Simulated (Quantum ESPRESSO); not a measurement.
**Carriers in ZnS (2H polytype, cell built by hand)**

Wanted: the gap, valleys, effective masses and constant-relaxation-time transport of ZnS (2H polytype, cell built by hand).

Method: DFT PBEsol, scalar-relativistic, plane waves, GBRV ultrasoft pseudopotentials, in Quantum ESPRESSO 7.5.

### 1. Set-up

It takes space group P6_3mc (No. 186, hexagonal). The conventional cell has a = 3.823 Å, b = 3.823 Å, c = 6.243 Å, α = 90.00°, β = 90.00°, γ = 120.00°. Nearest to Zn lie 4 S at 2.34 Å. S has 4 Zn at 2.34 Å nearest. Farther neighbours and most contacts between anions are not listed.

### 2. A first look on a coarse mesh

A cheap first run: it tells metal from semiconductor and sets the mesh and the occupations of what follows.

Input file probe.in:

```
 &control
    calculation='scf',
    prefix='x',
    outdir='./tmp',
    pseudo_dir='./pseudo',
    tprnfor=.true.,
    tstress=.true.,
    verbosity='high',
 /
 &system
    ibrav=0,
    nat=4,
    ntyp=2,
    ecutwfc=45.0,
    ecutrho=270.0,
    occupations='smearing',
    smearing='gaussian',
    degauss=0.01,
 /
 &electrons
    conv_thr=1.0d-07,
    mixing_beta=0.7,
    electron_maxstep=100,
 /
ATOMIC_SPECIES
 Zn     65.3800  Zn.upf
 S      32.0600  S.upf
CELL_PARAMETERS angstrom
     3.823000000    0.000000000    0.000000000
    -1.911500000    3.310815000    0.000000000
     0.000000000    0.000000000    6.242933000
ATOMIC_POSITIONS crystal
 Zn     0.333333000   0.666667000   0.000000000
 Zn     0.666667000   0.333333000   0.500000000
 S      0.333333000   0.666667000   0.375000000
 S      0.666667000   0.333333000   0.875000000
K_POINTS automatic
 6 6 4 0 0 0
```

Launch:

```sh
> OMP_NUM_THREADS=1 mpirun -n 4 pw.x -nk 4 -in probe.in > probe.out
```

What it wrote:

```text
Program PWSCF v.7.5

     This program is part of the open-source Quantum ESPRESSO suite
     for quantum simulation of materials; please cite
         "P. Giannozzi et al., J. Phys.:Condens. Matter 21 395502 (2009);
         "P. Giannozzi et al., J. Phys.:Condens. Matter 29 465901 (2017);
         "P. Giannozzi et al., J. Chem. Phys. 152 154105 (2020);
     in publications or presentations arising from this work. More details at

     Message from routine setup:
     using ibrav=0 with symmetry is DISCOURAGED, use correct ibrav instead

     G-vector sticks info
     --------------------
     sticks:   dense  smooth     PW     G-vecs:    dense   smooth      PW
     Sum         955     649    199                39835    21735    3633

     Using Slab Decomposition

     bravais-lattice index     =            0
     lattice parameter (alat)  =       7.2244  a.u.
     unit-cell volume          =     533.2422 (a.u.)^3
     number of atoms/cell      =            4
     number of atomic types    =            2
     number of electrons       =        52.00
     number of Kohn-Sham states=           31
     kinetic-energy cutoff     =      45.0000  Ry
     charge density cutoff     =     270.0000  Ry
     scf convergence threshold =      1.0E-07
     mixing beta               =       0.7000
     number of iterations used =            8  plain     mixing
     Exchange-correlation= SLA  PW   PSX  PSC
                           (   1   4  10   8   0   0   0)

     celldm(1)=   7.224423  celldm(2)=   0.000000  celldm(3)=   0.000000
     celldm(4)=   0.000000  celldm(5)=   0.000000  celldm(6)=   0.000000

     crystal axes: (cart. coord. in units of alat)
               a(1) = (   1.000000   0.000000   0.000000 )
               a(2) = (  -0.500000   0.866025   0.000000 )
               a(3) = (   0.000000   0.000000   1.632993 )

     reciprocal axes: (cart. coord. in units 2 pi/alat)
               b(1) = (  1.000000  0.577350 -0.000000 )
               b(2) = (  0.000000  1.154701  0.000000 )
               b(3) = (  0.000000 -0.000000  0.612372 )

     PseudoPot. # 1 for Zn read from file:
     ./pseudo/Zn.upf
     Pseudo is Ultrasoft, Zval = 20.0
     Using radial grid of  943 points,  6 beta functions with:
                l(1) =   0
                l(2) =   0
                l(3) =   1
                l(4) =   1
                l(5) =   2
                l(6) =   2
     Q(r) pseudized with  8 coefficients,  rinner =    1.100   1.100   1.100
                                                       1.100   1.100

     PseudoPot. # 2 for S  read from file:
     ./pseudo/S.upf
     Pseudo is Ultrasoft + core correction, Zval =  6.0
     Using radial grid of  907 points,  6 beta functions with:
                l(1) =   0
                l(2) =   0
                l(3) =   1
                l(4) =   1
                l(5) =   2
                l(6) =   2
     Q(r) pseudized with  8 coefficients,  rinner =    1.300   1.300   1.300
                                                       1.300   1.300

     atomic species   valence    mass     pseudopotential
     Zn               20.00    65.38000     Zn( 1.00)
     S                 6.00    32.06000     S ( 1.00)

     12 Sym. Ops. (no inversion) found ( 6 have fractional translation)

                                    s                        frac. trans.

      isym =  1     identity

 cryst.   s( 1) = (     1          0          0      )
                  (     0          1          0      )
                  (     0          0          1      )

 cart.    s( 1) = (  1.0000000  0.0000000  0.0000000 )
                  (  0.0000000  1.0000000  0.0000000 )
                  (  0.0000000  0.0000000  1.0000000 )

      isym =  2     180 deg rotation - cart. axis [0,0,1]

 cryst.   s( 2) = (    -1          0          0      )    f =(  0.0000000 )
                  (     0         -1          0      )       (  0.0000000 )
                  (     0          0          1      )       (  0.5000000 )

 cart.    s( 2) = ( -1.0000000  0.0000000  0.0000000 )    f =(  0.0000000 )
                  (  0.0000000 -1.0000000  0.0000000 )       (  0.0000000 )
                  (  0.0000000  0.0000000  1.0000000 )       (  0.8164966 )

      isym =  3      60 deg rotation - cryst. axis [0,0,1]

 cryst.   s( 3) = (     1          1          0      )    f =(  0.0000010 )
                  (    -1          0          0      )       (  0.0000000 )
                  (     0          0          1      )       (  0.5000000 )

 cart.    s( 3) = (  0.5000000 -0.8660254  0.0000000 )    f =(  0.0000010 )
                  (  0.8660254  0.5000000  0.0000000 )       (  0.0000000 )
                  (  0.0000000  0.0000000  1.0000000 )       (  0.8164966 )

      isym =  4      60 deg rotation - cryst. axis [0,0,-1]

 cryst.   s( 4) = (     0         -1          0      )    f =(  0.0000000 )
                  (     1          1          0      )       ( -0.0000010 )
                  (     0          0          1      )       (  0.5000000 )

 cart.    s( 4) = (  0.5000000  0.8660254  0.0000000 )    f =(  0.0000005 )
                  ( -0.8660254  0.5000000  0.0000000 )       ( -0.0000009 )
                  (  0.0000000  0.0000000  1.0000000 )       (  0.8164966 )

      isym =  5     120 deg rotation - cryst. axis [0,0,1]

 cryst.   s( 5) = (     0          1          0      )
                  (    -1         -1          0      )
                  (     0          0          1      )

 cart.    s( 5) = ( -0.5000000 -0.8660254  0.0000000 )
                  (  0.8660254 -0.5000000  0.0000000 )
                  (  0.0000000  0.0000000  1.0000000 )

      isym =  6     120 deg rotation - cryst. axis [0,0,-1]

 cryst.   s( 6) = (    -1         -1          0      )
                  (     1          0          0      )
                  (     0          0          1      )

 cart.    s( 6) = ( -0.5000000  0.8660254  0.0000000 )
                  ( -0.8660254 -0.5000000  0.0000000 )
                  (  0.0000000  0.0000000  1.0000000 )

      isym =  7     inv. 180 deg rotation - cart. axis [0,1,0]

 cryst.   s( 7) = (     1          0          0      )    f =(  0.0000010 )
                  (    -1         -1          0      )       (  0.0000000 )
                  (     0          0          1      )       (  0.5000000 )

 cart.    s( 7) = (  1.0000000  0.0000000  0.0000000 )    f =(  0.0000010 )
                  (  0.0000000 -1.0000000  0.0000000 )       (  0.0000000 )
                  (  0.0000000  0.0000000  1.0000000 )       (  0.8164966 )

[...]
-117.9424-117.9423 -72.2722 -72.2722 -72.2722 -72.2722 -72.2717 -72.2716
[...]
occupation numbers
[...]
k = 0.1667 0.4811 0.0000 (  2720 PWs)   bands (ev):

  -117.9424-117.9423 -72.2724 -72.2723 -72.2722 -72.2722 -72.2717 -72.2716
[...]
occupation numbers
[...]
k = 0.1667 0.4811 0.1531 (  2715 PWs)   bands (ev):

  -117.9424-117.9423 -72.2723 -72.2723 -72.2722 -72.2722 -72.2717 -72.2716
[...]
occupation numbers
[...]
k = 0.1667 0.4811-0.3062 (  2722 PWs)   bands (ev):

  -117.9424-117.9423 -72.2723 -72.2723 -72.2722 -72.2722 -72.2717 -72.2716
[...]
5.1956   5.1957  10.7798  10.7798  12.4297  12.4297  14.0128

     occupation numbers
[...]
1.0000   1.0000   0.0000   0.0000   0.0000   0.0000   0.0000

          k = 0.3333 0.5774 0.0000 (  2760 PWs)   bands (ev):

  -117.9424-117.9424 -72.2725 -72.2724 -72.2724 -72.2722 -72.2718 -72.2717
[...]
4.3114   4.5546  10.7876  12.4620  12.4620  14.3117  14.5246

     occupation numbers
[...]
1.0000   1.0000   0.0000   0.0000   0.0000   0.0000   0.0000

          k = 0.3333 0.5774 0.1531 (  2724 PWs)   bands (ev):

  -117.9424-117.9423 -72.2724 -72.2723 -72.2723 -72.2722 -72.2717 -72.2717
[...]
4.8191   4.8192  11.4090  11.7651  11.7652  13.9883  14.0611

     occupation numbers
     1.0000   1.0000   1.0000   1.0000   1.0000   1.0000   1.0000   1.0000
     1.0000   1.0000   1.0000   1.0000   1.0000   1.0000   1.0000   1.0000
     1.0000   1.0000   1.0000   1.0000   1.0000   1.0000   1.0000   1.0000
     1.0000   1.0000   0.0000   0.0000   0.0000   0.0000   0.0000

          k = 0.3333 0.5774-0.3062 (  2694 PWs)   bands (ev):

  -117.9423-117.9423 -72.2722 -72.2722 -72.2722 -72.2722 -72.2716 -72.2716
    -5.3236  -5.3235   0.4089   0.4089   0.4524   0.4524   0.6577   0.6577
     0.7322   0.7322   1.1012   1.1012   1.8737   1.8737   3.5776   3.5777
     5.3102   5.3103  11.0483  11.0483  12.8576  12.8577  13.8678

     occupation numbers
     1.0000   1.0000   1.0000   1.0000   1.0000   1.0000   1.0000   1.0000
     1.0000   1.0000   1.0000   1.0000   1.0000   1.0000   1.0000   1.0000
     1.0000   1.0000   1.0000   1.0000   1.0000   1.0000   1.0000   1.0000
     1.0000   1.0000   0.0000   0.0000   0.0000   0.0000   0.0000

     the Fermi energy is     7.4540 ev

!    total energy              =    -970.74143615 Ry
     estimated scf accuracy    <          1.1E-09 Ry
     smearing contrib. (-TS)   =      -0.00000000 Ry
     internal energy E=F+TS    =    -970.74143615 Ry

     The total energy is F=E-TS. E is the sum of the following terms:
     one-electron contribution =    -910.28625343 Ry
     hartree contribution      =     468.41136324 Ry
     xc contribution           =    -100.25588518 Ry
     ewald contribution        =    -428.61066078 Ry

     convergence has been achieved in   8 iterations

     Forces acting on atoms (cartesian axes, Ry/au):

     atom    1 type  1   force =     0.00000000    0.00000000   -0.00026082
     atom    2 type  1   force =     0.00000000    0.00000000   -0.00026082
     atom    3 type  2   force =    -0.00000000    0.00000000    0.00026082
     atom    4 type  2   force =     0.00000000    0.00000000    0.00026082
     The non-local contrib.  to forces
     atom    1 type  1   force =     0.00000000   -0.00000000   -0.00341741
     atom    2 type  1   force =    -0.00000000    0.00000000   -0.00341741
     atom    3 type  2   force =     0.00000000    0.00000000    0.00189568
     atom    4 type  2   force =     0.00000000    0.00000000    0.00189568
     The ionic contribution  to forces
     atom    1 type  1   force =     0.00004259   -0.00002547    0.18225620
     atom    2 type  1   force =    -0.00004259    0.00002547    0.18225620
     atom    3 type  2   force =     0.00003693   -0.00002203   -0.18225620
     atom    4 type  2   force =    -0.00003693    0.00002203   -0.18225620
     The local contribution  to forces
     atom    1 type  1   force =     0.00116051   -0.00066940   -0.17908269
     atom    2 type  1   force =    -0.00348152    0.00200944   -0.17910728
     atom    3 type  2   force =     0.00000373   -0.00000155    0.18067785
     atom    4 type  2   force =    -0.00001119    0.00000585    0.18074536
     The core correction contribution to forces
[...]
The Hubbard contrib.    to forces
     atom    1 type  1   force =     0.00000000    0.00000000    0.00000000
     atom    2 type  1   force =     0.00000000    0.00000000    0.00000000
     atom    3 type  2   force =     0.00000000    0.00000000    0.00000000
     atom    4 type  2   force =     0.00000000    0.00000000    0.00000000
     The SCF correction term to forces
     atom    1 type  1   force =     0.00000006   -0.00000003   -0.00000277
     atom    2 type  1   force =    -0.00000017    0.00000010   -0.00000277
     atom    3 type  2   force =     0.00000000   -0.00000000    0.00000220
     atom    4 type  2   force =    -0.00000000    0.00000000    0.00000220

     Total force =     0.000522     Total SCF correction =     0.000005

     Computing stress (Cartesian axis) and pressure

          total   stress  (Ry/bohr**3)                   (kbar)     P=      -22.48
  -0.00016239  -0.00000000   0.00000000          -23.89       -0.00        0.00
   0.00000000  -0.00016239   0.00000000            0.00      -23.89        0.00
  -0.00000000  -0.00000000  -0.00013370           -0.00       -0.00      -19.67

     kinetic stress (kbar)  17654.59      0.00      0.00
                                0.00  17654.59     -0.00
                                0.00     -0.00  17655.94

     local   stress (kbar) -13097.37     -0.07     -0.00
                               -0.07 -13097.45      0.00
                               -0.00      0.00 -15087.97

     nonloc. stress (kbar)    748.20     -0.00      0.00
                               -0.00    748.20     -0.00
                                0.00     -0.00    747.26

     hartree stress (kbar)  42786.80     -0.00      0.00
                               -0.00  42786.80      0.00
                                0.00      0.00  43646.66

     exc-cor stress (kbar)  -6168.89      0.00      0.00
                                0.00  -6168.89     -0.00
                                0.00     -0.00  -6168.49

     corecor stress (kbar)  -2155.69     -0.00     -0.00
                               -0.00  -2155.69      0.00
                               -0.00      0.00  -2155.57

     ewald   stress (kbar) -39791.54      0.09     -0.00
                                0.09 -39791.44      0.00
                               -0.00      0.00 -38657.49

     hubbard stress (kbar)      0.00      0.00      0.00
                                0.00      0.00      0.00
                                0.00      0.00      0.00

     DFT-D   stress (kbar)      0.00      0.00      0.00
[...]
XDM     stress (kbar)      0.00      0.00      0.00
[...]
dft-nl  stress (kbar)      0.00      0.00      0.00
                                0.00      0.00      0.00
                                0.00      0.00      0.00

     TS-vdW  stress (kbar)      0.00      0.00      0.00
                                0.00      0.00      0.00
                                0.00      0.00      0.00

     MDB     stress (kbar)      0.00      0.00      0.00
                                0.00      0.00      0.00
                                0.00      0.00      0.00

     3D-RISM stress (kbar)      0.00      0.00      0.00
                                0.00      0.00      0.00
                                0.00      0.00      0.00

     Writing all to output data dir ./tmp/x.save/ :
     XML data file, charge density, pseudopotentials, collected wavefunctions

   JOB DONE.
```

The job ended after 14 s (4 MPI ranks of Intel Xeon at 2.70GHz, shared host; peak memory 0.11 GiB).

This step gave:

* free energy: -13207.6101 eV
* energy per atom: -3301.9025 eV
* volume per atom: 19.75 Å³
* pressure: -2.248 GPa
* gap on the ground-state mesh: 2.043 eV

The cell starts stretched (-2.2 GPa), and the mesh shows a gap of 2.04 eV.

[end of part 1 of 7]

[Launcher and loader lines and one remark on files are left out of these logs.]

[Logs are printed without paths, hosts, clocks, repeated set-up lines and the standing remarks that a program may print on its own settings, such as how far it seeks lower states.]

[Hosts, paths, dates, database ids (printed as entryN), source tags and the programs' standing remarks are cut or masked in the printed files.]
